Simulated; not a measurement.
## C(111) slab, H on the bottom face (272 atoms): cheaper and dearer calculations compared

One fixed geometry of C(111) slab, H on the bottom face (272 atoms) is solved on a ladder of settings. A setting counts as converged where the r.m.s. difference of forces stays under 1 % of the r.m.s. force.

Calculated with an electronic-structure code; Kohn-Sham DFT, PBE+D4, PAW (set soft_2), plane waves.

## (1) Set-up

The cell holds 272 atoms: 256 C and 16 H. Cell: a = 10.089 Å, b = 10.089 Å, c = 26.021 Å, α = 90.0°, β = 90.0°, γ = 120.0°. It derives from C (diamond-structure). Diamond-structure C (a = 3.567 Å), (111) slab of 16 atomic planes, 4 x 4 surface cells, H on the broken bonds of the bottom face, 10 Å of vacuum; displaced by a Gaussian of 0.02 Å. Regions: slab, 256 atoms (256 C); hydrogen, 16 atoms (16 H). Vacuum lies along c.

What the set-up can't give: Beside vacuum, support functions can miss their usual error bounds without a warning. The main run has no spin polarisation, so any moments at edges, vacancies or dangling bonds can't form in it.

## (2) Plane-wave single point

This run is the reference for what follows, at a cutoff of 420 eV.

The input, input.yaml:

```yaml
crystal:
  lattice:
    - [10.089, 0.0, 0.0]
    - [-5.0445, 8.73733, 0.0]
    - [0.0, 0.0, 26.02071]
  atoms:
    - { symbol: C, position: [0.33637, 0.91712, 0.25393] }
    - { symbol: C, position: [0.25108, 0.00238, 0.23236] }
    - { symbol: C, position: [0.1632, 0.83218, 0.33403] }
    - { symbol: C, position: [0.3326, 0.91378, 0.31331] }
    - { symbol: C, position: [0.25485, 0.00569, 0.41212] }
    - { symbol: C, position: [0.16814, 0.831, 0.39108] }
    - { symbol: C, position: [0.33152, 0.91537, 0.49256] }
    - { symbol: C, position: [0.25454, 0.00746, 0.47226] }
    - { symbol: C, position: [0.1687, 0.83523, 0.57083] }
    - { symbol: C, position: [0.33524, 0.91806, 0.55135] }
    - { symbol: C, position: [0.24894, 0.99939, 0.64924] }
    - { symbol: C, position: [0.16196, 0.83283, 0.6281] }
    - { symbol: C, position: [0.33761, 0.9198, 0.72682] }
    - { symbol: C, position: [0.25247, 0.00142, 0.7098] }
    - { symbol: C, position: [0.16573, 0.83213, 0.80775] }
    - { symbol: C, position: [0.33232, 0.9181, 0.78742] }
    - { symbol: C, position: [0.33218, 0.66184, 0.25474] }
    - { symbol: C, position: [0.25301, 0.75234, 0.23381] }
    - { symbol: C, position: [0.1661, 0.58264, 0.33419] }
    - { symbol: C, position: [0.33299, 0.66862, 0.31279] }
    - { symbol: C, position: [0.25018, 0.74991, 0.4119] }
    - { symbol: C, position: [0.16896, 0.58166, 0.39149] }
    - { symbol: C, position: [0.33768, 0.66902, 0.49169] }
    - { symbol: C, position: [0.25346, 0.7495, 0.47124] }
    - { symbol: C, position: [0.16529, 0.57815, 0.56988] }
    - { symbol: C, position: [0.33224, 0.6671, 0.55003] }
    - { symbol: C, position: [0.25077, 0.74893, 0.65015] }
    - { symbol: C, position: [0.16592, 0.58284, 0.6303] }
    - { symbol: C, position: [0.33225, 0.66498, 0.72711] }
    - { symbol: C, position: [0.25015, 0.75028, 0.70922] }
    - { symbol: C, position: [0.16227, 0.58213, 0.80826] }
    - { symbol: C, position: [0.33417, 0.66919, 0.78737] }
    [... 234 atom lines left out ...]
    - { symbol: H, position: [0.49529, 0.24618, 0.19239] }
    - { symbol: H, position: [0.74672, 0.50071, 0.19224] }
    - { symbol: H, position: [0.0024, 0.75154, 0.19209] }
    - { symbol: H, position: [0.75523, 0.25468, 0.19273] }
    - { symbol: H, position: [0.00038, 0.49941, 0.19102] }
    - { symbol: H, position: [0.00082, 0.25178, 0.19308] }
kpoints:
  mp_grid: { grid: [2, 2, 1] }
hamiltonian:
  xc: pbe
  dispersion: d4
scf:
  occupations: { method: fermi_dirac, width: 0.05 }
output:
  forces: true
  populations: true
  dos:
    method: { smearing: { sigma: 0.1 } }
    de: 0.1
    projected:
      site_lists:
        C: [C]
        H: [H]
        hydrogen: [256, 257, 258, 259, 260, 261, 262, 263, 264, 265, 266, 267, 268, 269, 270, 271]
  eigenvalues: true
  write_density: true
  write_potential: true
  volumetric_format: npy
```

Launch:

```console
dft run input.yaml --threads 8 --pin off --max-ram 15872MiB --backend cpu --events-out ev --progress --plain --runs-dir out
```

Numbers of over 12 decimals in the logs are rounded to 6 here.

Log:

```text
Engine: dft, aarch64-unknown-linux-gnu
Pseudopotentials: kind: paw
Pseudopotential: C, paw, valence charge 4, recommended cutoff 420 eV (normal), C.paw
Pseudopotential: H, paw, valence charge 1, recommended cutoff 420 eV (normal), H.paw
[... 5 lines on functional and potentials left out ...]
Crystal: 272 atoms, lattice volume = 2293.750 Å³
Basis set: ecut = 420 eV, 44883 PW (Γ), exchange–correlation on 144×144×360 points (8 copies of the dense FFT grid, shifted against one another)
Bands: 792, of which v1, the nominal top of the filled ones, is band 520 counted from 1 (519 counted from 0)
Symmetry: 1 space group operations
Space group: P1 (ITA 1), of the structure as read, at distance tolerance 1.3e-4 Å
k-points: 4
[... 5 lines on functional and potentials left out ...]
Initial density: superposition of atomic densities (neutral atoms: chi_scale 0, normalization atom), corrected by the library's trained network
Initial wavefunctions: pseudopotential atomic-orbital guess
Functional: x = pbe(κ = 0.804, μ = 0.219515), c = pbe(β = 0.066725)
SCF iter   1: F=—  HF=-64474.342546 eV  |F-HF|=—  |Δ(HF+E_count)|=         —  Δρ=2.16e-2  dr2=1.35e2  ethr=1.77e-3  ⟨swp⟩=8.5  Hψ=16010  notcnv=0  defer=984
preconditioner: auto → LDOS  [metal: Δε(μ)=0.017 eV  Ē_g=16.468 eV  σ=0.050 eV  W_gap=0.08  n_scr=510 (ndim 8)  ℏωp=25.0 eV  f_vac=0.300  D(μ)=51.60/eV (n_scr^D=310)  β→1.0]
SCF iter   2: F=—  HF=-64471.824257 eV  |F-HF|=—  |Δ(HF+E_count)|=    2.52e0  Δρ=9.47e-3  dr2=7.90e0  ethr=1.77e-3  ⟨swp⟩=5.0  Hψ=3732  notcnv=0  defer=1031
SCF iter   3: F=—  HF=-64471.790199 eV  |F-HF|=—  |Δ(HF+E_count)|=   3.41e-2  Δρ=7.65e-3  dr2=4.36e0  ethr=7.60e-4  ⟨swp⟩=3.0  Hψ=4684  notcnv=0  defer=1038
SCF iter   4: F=—  HF=-64472.055979 eV  |F-HF|=—  |Δ(HF+E_count)|=   2.66e-1  Δρ=8.35e-3  dr2=2.04e1  ethr=4.20e-4  ⟨swp⟩=3.5  Hψ=3724  notcnv=0  defer=1038  recentre
SCF iter   5: F=—  HF=-64471.226074 eV  |F-HF|=—  |Δ(HF+E_count)|=   8.30e-1  Δρ=5.31e-3  dr2=2.86e0  ethr=4.20e-4  ⟨swp⟩=3.5  Hψ=3680  notcnv=0  defer=1032
SCF iter   6: F=—  HF=-64471.125184 eV  |F-HF|=—  |Δ(HF+E_count)|=   1.01e-1  Δρ=3.58e-3  dr2=1.15e0  ethr=2.75e-4  ⟨swp⟩=2.0  Hψ=2155  notcnv=0  defer=1032
SCF iter   7: F=—  HF=-64471.037532 eV  |F-HF|=—  |Δ(HF+E_count)|=   8.77e-2  Δρ=1.69e-3  dr2=3.57e-1  ethr=1.11e-4  ⟨swp⟩=3.8  Hψ=5449  notcnv=0  defer=1032
SCF iter   8: F=—  HF=-64471.007519 eV  |F-HF|=—  |Δ(HF+E_count)|=   3.00e-2  Δρ=1.03e-3  dr2=1.73e-1  ethr=3.43e-5  ⟨swp⟩=2.0  Hψ=2904  notcnv=0  defer=1032
SCF iter   9: F=—  HF=-64470.997651 eV  |F-HF|=—  |Δ(HF+E_count)|=   9.87e-3  Δρ=7.33e-4  dr2=8.25e-2  ethr=1.66e-5  ⟨swp⟩=4.0  Hψ=3393  notcnv=0  defer=1032
SCF iter  10: F=—  HF=-64470.985207 eV  |F-HF|=—  |Δ(HF+E_count)|=   1.24e-2  Δρ=5.31e-4  dr2=3.53e-2  ethr=7.94e-6  ⟨swp⟩=3.0  Hψ=3284  notcnv=0  defer=1032
[...]
SCF iter  17: F=—  HF=-64470.980985 eV  |F-HF|=—  |Δ(HF+E_count)|=   5.92e-5  Δρ=4.49e-5  dr2=8.26e-5  ethr=1.67e-8  ⟨swp⟩=2.5  Hψ=3544  notcnv=0  defer=1032
SCF iter  18: F=—  HF=-64470.979298 eV  |F-HF|=—  |Δ(HF+E_count)|=   1.69e-3  Δρ=3.29e-5  dr2=4.62e-5  ethr=7.94e-9  ⟨swp⟩=2.0  Hψ=3815  notcnv=0  defer=1032
SCF iter  19: F=—  HF=-64470.979297 eV  |F-HF|=—  |Δ(HF+E_count)|=   1.30e-6  Δρ=2.04e-5  dr2=1.60e-5  ethr=4.45e-9  ⟨swp⟩=2.0  Hψ=2933  notcnv=0  defer=1032
SCF iter  20: F=—  HF=-64470.979298 eV  |F-HF|=—  |Δ(HF+E_count)|=   1.54e-6  Δρ=1.42e-5  dr2=9.19e-6  ethr=1.54e-9  ⟨swp⟩=2.0  Hψ=3896  notcnv=0  defer=1032
SCF iter  21: F=—  HF=-64470.979299 eV  |F-HF|=—  |Δ(HF+E_count)|=   5.18e-8  Δρ=9.55e-6  dr2=3.84e-6  ethr=8.84e-10  ⟨swp⟩=2.5  Hψ=3782  notcnv=0  defer=1032
SCF iter  22: F=—  HF=-64470.979300 eV  |F-HF|=—  |Δ(HF+E_count)|=   1.16e-6  Δρ=6.20e-6  dr2=1.79e-6  ethr=3.69e-10  ⟨swp⟩=2.8  Hψ=3876  notcnv=0  defer=1032
SCF iter  23: F=—  HF=-64470.979300 eV  |F-HF|=—  |Δ(HF+E_count)|=   4.58e-7  Δρ=4.54e-6  dr2=9.49e-7  ethr=1.72e-10  ⟨swp⟩=2.0  Hψ=3647  notcnv=0  defer=1032
SCF iter  24: F=—  HF=-64470.979300 eV  |F-HF|=—  |Δ(HF+E_count)|=   3.26e-7  Δρ=2.77e-6  dr2=3.08e-7  ethr=9.13e-11  ⟨swp⟩=2.0  Hψ=3054  notcnv=0  defer=1032
SCF iter  25: F=—  HF=-64470.979300 eV  |F-HF|=—  |Δ(HF+E_count)|=   4.40e-8  Δρ=2.02e-6  dr2=1.49e-7  ethr=2.96e-11  ⟨swp⟩=2.0  Hψ=3498  notcnv=0  defer=1032
SCF iter  26: F=-64470.979300 eV  HF=-64470.979300 eV  |F-HF|=3.29e-8  |Δ(HF+E_count)|=   2.31e-8  Δρ=1.46e-6  dr2=8.12e-8  ethr=9.62e-12  ⟨swp⟩=33.0  Hψ=39222  notcnv=0
SCF 1 converged in 26 iterations: F = -64470.979300 eV  dr2 = 8.12e-8
  greatest PAW one-centre occupation: 0.662 electrons in one spin orbital (limit 2), on the C atom at site 158 (counted from 0), in its partial waves of l = 0
WARN: The output density's exchange-correlation potential varies sharply where the density is thin. Do not read a vacuum level from v_tot or v_xc, or from such a field of the output density. On a cell that repeats whose density bears no net charge and no dipole along the vacuum's axis use v_es (v_loc + v_h of the components); [...]
SCF converged after 26 iterations
Free energy (F): -64470.979300 eV
Harris-Foulkes:  -64470.979300 eV  (|F-HF|=3.29e-8)
Internal energy: -64470.270271 eV  (E = F + TS)
E sigma→0 (E₀):  -64470.624786 eV
Entropy (-TS):   -0.709030 eV (-2.607 meV/atom)
Fermi energy:    7.486715 eV
--- Per-component energies (eV) ---
  E_band       = -2160.226339
  E_kinetic    = 23748.879723
  E_local      = -634322.774820  (includes V_loc(G=0)·N_el)
  E_nonlocal   = 6864.915693
  E_hartree    = 309436.802173
  E_xc         = -12579.379585
  E_vxc        = -15618.214393  (∫ρ·V_xc dr)
  E_paw        = -25402.000489  (= ΣΔE_a)
  E_vpaw       = -1706.658479  (= ΣTr[D̂ρ^β])
  E_aug_tail   = -0.019941  (compensation charges beyond the density's cutoff)
  E_ewald      = 267834.401257
  E_disp       = -51.094281  (pairwise vdW)
  E_smearing   = -0.709030  (= −TS)
  E_closure    = -0.000000  (closes the sum)
  Σ components = -64470.979300   (vs F -64470.979300, Δ=0.00e0)
--- Forces (eV/Å), atoms counted from 1 ---
  atom   1  C     -1.00689552     0.31252476    -1.14842695
  atom   2  C      0.58896039    -0.46837152     4.78474660
  atom   3  C      1.33282499    -0.36594287    -1.85400748
  atom   4  C     -0.44958808     1.32530982     0.08671197
  atom   5  C      0.06209993    -1.49392276     0.11310607
  atom   6  C     -1.03134181     1.49305011     2.27695924
  atom   7  C      0.29749332     1.03842756    -1.51371382
  atom   8  C     -0.43660631    -3.71200254    -0.90613339
  atom   9  C     -0.49315843    -1.23129732    -0.94201461
  atom  10  C     -0.30833862    -0.07723600    -0.15917304
  atom  11  C     -0.03654465    -0.09391277     0.10688518
  atom  12  C      2.20765352     0.31413624     2.16890405
  atom  13  C     -0.65600566    -0.64367740     0.73998384
  atom  14  C     -0.39863878     0.09827492    -1.09271228
[...]
atom 271  H      0.04349612    -0.06805108    -0.15648205
  atom 272  H      0.06008371    -0.04930603    -0.82306440
  max |Σ_I F_I| component: 3.02e-5 eV/Å
--- Band table (eV) ---
  k-point 0: bands = ["-14.8700", "-14.4440", "-13.9106", "-13.4284", [... 776 levels ...], "17.0296", "17.0499", "17.0567", "17.0830", "17.0953", "17.1142", "17.1323", "17.1430", "17.1586", "17.1683", "17.2002", "17.2057"]
[...]
--- Löwdin populations: 272 sites ---
  site symbol       q [e]
     0      C      3.9656
     1      C      4.1544
     2      C      3.9847
[...]
271      H      0.8315
  spilling = 0.004409 (of n_electrons = 1040.000000)
```

Elapsed: 9.7 min, on 8 threads of Arm Neoverse V1, shared host; peak memory 12 GiB.

The program notes that it cut back its work space to fit the memory limit and the exchange-correlation potential is rough where the density is thin.

Read from the output:

```
free energy                             : -64470.9793 eV
free energy per atom                    : -237.0257 eV/atom
SCF cycles                              : 26
r.m.s. force component                  : 1.304 eV/Å
longest force                           : 5.713 eV/Å
Fermi energy                            : 7.487 eV
levels partly filled by over 2 per cent : 61
spilling of the projection              : 0.004409
```

The r.m.s. force component of 1.3 eV/Å sets the scale for the differences below.

## (3) Functional r2SCAN+D4 (500 eV)

The meta-GGA r2SCAN uses the kinetic energy density as well as the density and its gradient. Besides, the parameters of the dispersion term change with the functional and the cutoff goes from 420 to 500 eV.

This step: Kohn-Sham DFT, r2SCAN+D4, PAW (set soft_2), plane waves.

input.yaml, the sections that differ from step 2:

```yaml
hamiltonian:
  xc: r2scan
  dispersion: d4
output:
  forces: true
  populations: true
  dos:
    method: { smearing: { sigma: 0.08 } }
    de: 0.1
    projected:
      site_lists:
        C: [C]
        H: [H]
        hydrogen: [256, 257, 258, 259, 260, 261, 262, 263, 264, 265, 266, 267, 268, 269, 270, 271]
  eigenvalues: true
# crystal, kpoints, scf: as in step 2
```

Log:

```text
[...]
Crystal: 272 atoms, lattice volume = 2293.750 Å³
Basis set: ecut = 500 eV, 58247 PW (Γ), exchange–correlation on 300×300×768 points (64 copies of the dense FFT grid, shifted against one another)
Bands: 792, of which v1, the nominal top of the filled ones, is band 520 counted from 1 (519 counted from 0)
Symmetry: 1 space group operations
[...]
k-points: 4
[...]
SCF iter   1: F=—  HF=-64626.859815 eV  |F-HF|=—  |Δ(HF+E_count)|=         —  Δρ=2.21e-2  dr2=1.34e2  dr2_τ=4.64e1  ethr=1.77e-3  ⟨swp⟩=8.5  Hψ=17934  notcnv=0  defer=898
[...]
SCF iter  24: F=—  HF=-64629.811236 eV  |F-HF|=—  |Δ(HF+E_count)|=   1.41e-8  Δρ=1.61e-6  dr2=1.13e-7  dr2_τ=8.36e-10  ethr=2.44e-11  ⟨swp⟩=2.0  Hψ=3039  notcnv=0  defer=1039
SCF iter  25: F=-64629.811236 eV  HF=-64629.811236 eV  |F-HF|=2.80e-8  |Δ(HF+E_count)|=   7.50e-9  Δρ=1.04e-6  dr2=4.41e-8  dr2_τ=5.79e-10  ethr=9.62e-12  ⟨swp⟩=26.8  Hψ=27218  notcnv=0
SCF 1 converged in 25 iterations: F = -64629.811236 eV  dr2 = 4.41e-8
[...]
SCF converged after 25 iterations
Free energy (F): -64629.811236 eV
[...]
Internal energy: -64629.167470 eV  (E = F + TS)
E sigma→0 (E₀):  -64629.489353 eV
Entropy (-TS):   -0.643766 eV (-2.367 meV/atom)
Fermi energy:    7.468232 eV
[...]
Σ components = -64629.811236   (vs F -64629.811236, Δ=0.00e0)
--- Forces (eV/Å), atoms counted from 1 ---
  atom   1  C     -1.02432061     0.31413945    -1.20609410
  atom   2  C      0.60512493    -0.49063967     4.72051703
  atom   3  C      1.37839203    -0.38975167    -1.88341394
  atom   4  C     -0.43941649     1.37604886     0.06169382
[...]
atom 272  H      0.06093052    -0.06219763    -0.62000663
  max |Σ_I F_I| component: 1.86e-4 eV/Å
--- Band table (eV) ---
[...]
--- Löwdin populations: 272 sites ---
  site symbol       q [e]
     0      C      3.9629
     1      C      4.1516
     2      C      3.9833
[...]
271      H      0.8340
  spilling = 0.004707 (of n_electrons = 1040.000000)
```

Run time: 19 min. Hardware: 8 threads; peak memory 14 GiB.

The program notes that it cut back its work space to fit the memory limit.

Forces differ from the reference by 68 meV/Å r.m.s., 5.2 % of their size. It took 19 min and 25 cycles; the reference's time can't be set against it, since the two runs asked for unlike analyses.

## (4) Cutoff 250 eV

A lower cutoff means fewer plane waves; the question is what that does to the forces. It goes from 420 to 250 eV.

This step: Kohn-Sham DFT, PBE+D4, PAW (set soft_2), plane waves.

Changes to input.yaml since step 3:

```diff
@@ -10,3 +10,3 @@
 hamiltonian:
-  xc: r2scan
+  xc: pbe
   dispersion: d4
@@ -18,3 +18,3 @@
   dos:
-    method: { smearing: { sigma: 0.08 } }
+    method: { smearing: { sigma: 0.15 } }
     de: 0.1
@@ -26 +26,3 @@
   eigenvalues: true
+basis:
+  ecutwfc: "250 eV"
```

Log:

```text
Warning: basis.ecutwfc = 250 eV is below the records' recommended 420 eV, and the density's cutoff is lower with it unless basis.ecutrho_ratio is high enough to keep the records' density cutoff: compare with a run at a higher cutoff
[...]
Crystal: 272 atoms, lattice volume = 2293.750 Å³
Basis set: ecut = 250 eV, 20509 PW (Γ), exchange–correlation on 108×108×270 points (8 copies of the dense FFT grid, shifted against one another)
Bands: 792, of which v1, the nominal top of the filled ones, is band 520 counted from 1 (519 counted from 0)
Symmetry: 1 space group operations
[...]
k-points: 4
[...]
SCF iter   1: F=—  HF=-64366.366976 eV  |F-HF|=—  |Δ(HF+E_count)|=         —  Δρ=2.99e-2  dr2=1.32e2  ethr=1.77e-3  ⟨swp⟩=8.0  Hψ=16369  notcnv=0  defer=984
[...]
SCF iter  27: F=-64363.917047 eV  HF=-64363.917047 eV  |F-HF|=2.87e-8  |Δ(HF+E_count)|=   2.81e-7  Δρ=1.33e-6  dr2=9.65e-8  ethr=9.62e-12  ⟨swp⟩=25.5  Hψ=27352  notcnv=0
SCF 1 converged in 27 iterations: F = -64363.917047 eV  dr2 = 9.65e-8
[...]
SCF converged after 27 iterations
Free energy (F): -64363.917047 eV
[...]
Internal energy: -64363.215995 eV  (E = F + TS)
E sigma→0 (E₀):  -64363.566521 eV
Entropy (-TS):   -0.701052 eV (-2.577 meV/atom)
Fermi energy:    7.537950 eV
[...]
--- Forces (eV/Å), atoms counted from 1 ---
  atom   1  C     -1.17182803     0.39915736    -1.17684388
  atom   2  C      0.69240425    -0.53578646     4.43854887
  atom   3  C      1.41960883    -0.39787569    -2.07414097
  atom   4  C     -0.60028588     1.41277669     0.18439932
  atom   5  C      0.05091769    -1.77717422     0.09137470
  atom   6  C     -1.09033685     1.75307860     2.53288843
  atom   7  C      0.25230476     1.06542624    -1.62813078
  atom   8  C     -0.55978944    -4.08523914    -0.94772821
  atom   9  C     -0.46347078    -1.34966309    -1.15107097
  atom  10  C     -0.35203890    -0.04495204    -0.13462163
  atom  11  C     -0.02568659    -0.21433538     0.25207420
  atom  12  C      2.46909935     0.27708502     2.38334379
  atom  13  C     -0.66514923    -0.74665527     0.86883237
  atom  14  C     -0.45548742     0.15094869    -1.17424500
[...]
atom 271  H      0.04896512    -0.07068904    -0.37096256
  atom 272  H      0.05915200    -0.04231258    -0.98700345
  max |Σ_I F_I| component: 2.65e-4 eV/Å
--- Band table (eV) ---
[...]
--- Löwdin populations: 272 sites ---
  site symbol       q [e]
     0      C      3.9649
     1      C      4.1554
     2      C      3.9846
[...]
271      H      0.8311
  spilling = 0.004462 (of n_electrons = 1040.000000)
```

It took 5.7 min on 8 threads; peak memory 9.8 GiB; 44 min of CPU time.

The program notes that the cutoff lies under the one recommended for these potentials.

Forces differ from the reference by 129 meV/Å r.m.s., 9.9 % of their size, far over a tolerance of 1 %; the energy by +394 meV/atom. The setting is coarser than the default on purpose.

(Continued in part 2 of 2.)

[Logs are printed without paths, hosts, clocks, repeated set-up lines and the standing remarks that a program may print on its own settings, such as how far it seeks lower states.]

[Hosts, paths, dates, database ids (printed as entryN), source tags and the programs' standing remarks are cut or masked in the printed files.]
